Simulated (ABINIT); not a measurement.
# Calculated records

RbGeH3 (Pm-3m): zone-centre phonons. Symmetry: Pm-3m, No. 221, cubic system. The conventional cell has a = 4.158 Å, b = 4.158 Å, c = 4.158 Å, α = 90.00°, β = 90.00°, γ = 90.00°. Rb has 12 H at 2.94 Å nearest. Nearest to Ge lie 6 H at 2.08 Å. Nearest to H lie 2 Ge at 2.08 Å and 4 Rb at 2.94 Å and 8 H at 2.94 Å. Farther neighbours are not listed. The calculation used DFT PBE, scalar-relativistic, plane waves, PseudoDojo norm-conserving pseudopotentials in ABINIT 10.8.3, with cutoff 43 Ha, 6×6×6 k-mesh, ecutsm 3 Ha, nonlocal form spherical harmonics, methfessel-paxton occupations, smearing width 0.01 Ha, q point (0, 0, 0), tolvrs 1.00e-10 in one of its runs. The space group after relaxation is Pm-3m, the volume per atom is 14.4 Å³ and the highest optical zone-centre mode (no LO-TO term) is 716.7 cm⁻¹. The lowest optical zone-centre mode is -1638 cm⁻¹ and for “imaginary optical modes at the zone centre (no q mesh in this session)” the answer is yes. At the PBE level the optical modes of RbGeH3 (Pm-3m) at the zone centre run from 1638i to 717 cm⁻¹, so the structure is a saddle point, with 3 modes beyond 10i cm⁻¹ there. These are harmonic frequencies at zero temperature: anharmonic shifts and linewidths and thermal expansion are left out. The structure was built from a prototype and need not be the compound's stable phase. In a metal the frequencies hang on the k mesh and the smearing, most of all near Kohn anomalies.

Measured cost of this study's runs, whether or not they are used above (ABINIT, PBE, RbGeH3, 5 atoms), on shared hosts:

| run | k-mesh | cutoff | hardware | runs | wall time |
| --- | --- | --- | --- | --- | --- |
| single point | 4×4×4 | 43 Ha | 4 MPI ranks of Arm Neoverse N1 | 1 | 36 s |
| relax cell and atoms | 4×4×4 | 34.4 Ha | 4 MPI ranks of Arm Neoverse N1 | 2 | 29 s to 2.9 min each |
| relax cell and atoms | 6×6×6 | 43 Ha | 4 MPI ranks of Arm Neoverse N1 | 1 | 3 min |
| single point | 6×6×6 | 43 Ha | 4 MPI ranks of Arm Neoverse N1 | 1 | 53 s |
| zone-centre linear response | 6×6×6 | 43 Ha | 4 MPI ranks of Arm Neoverse N1 | 1 | 6 min |
| zone-centre analysis | 6×6×6 | 43 Ha | 1 thread of Arm Neoverse N1 | 2 | 0.57 to 0.6 s each |

Each time is that of one step. Some steps read the files of earlier runs, which need not all be listed here.

[Hosts, paths, dates, database ids (printed as entryN), source tags and the programs' standing remarks are cut or masked in the printed files.]
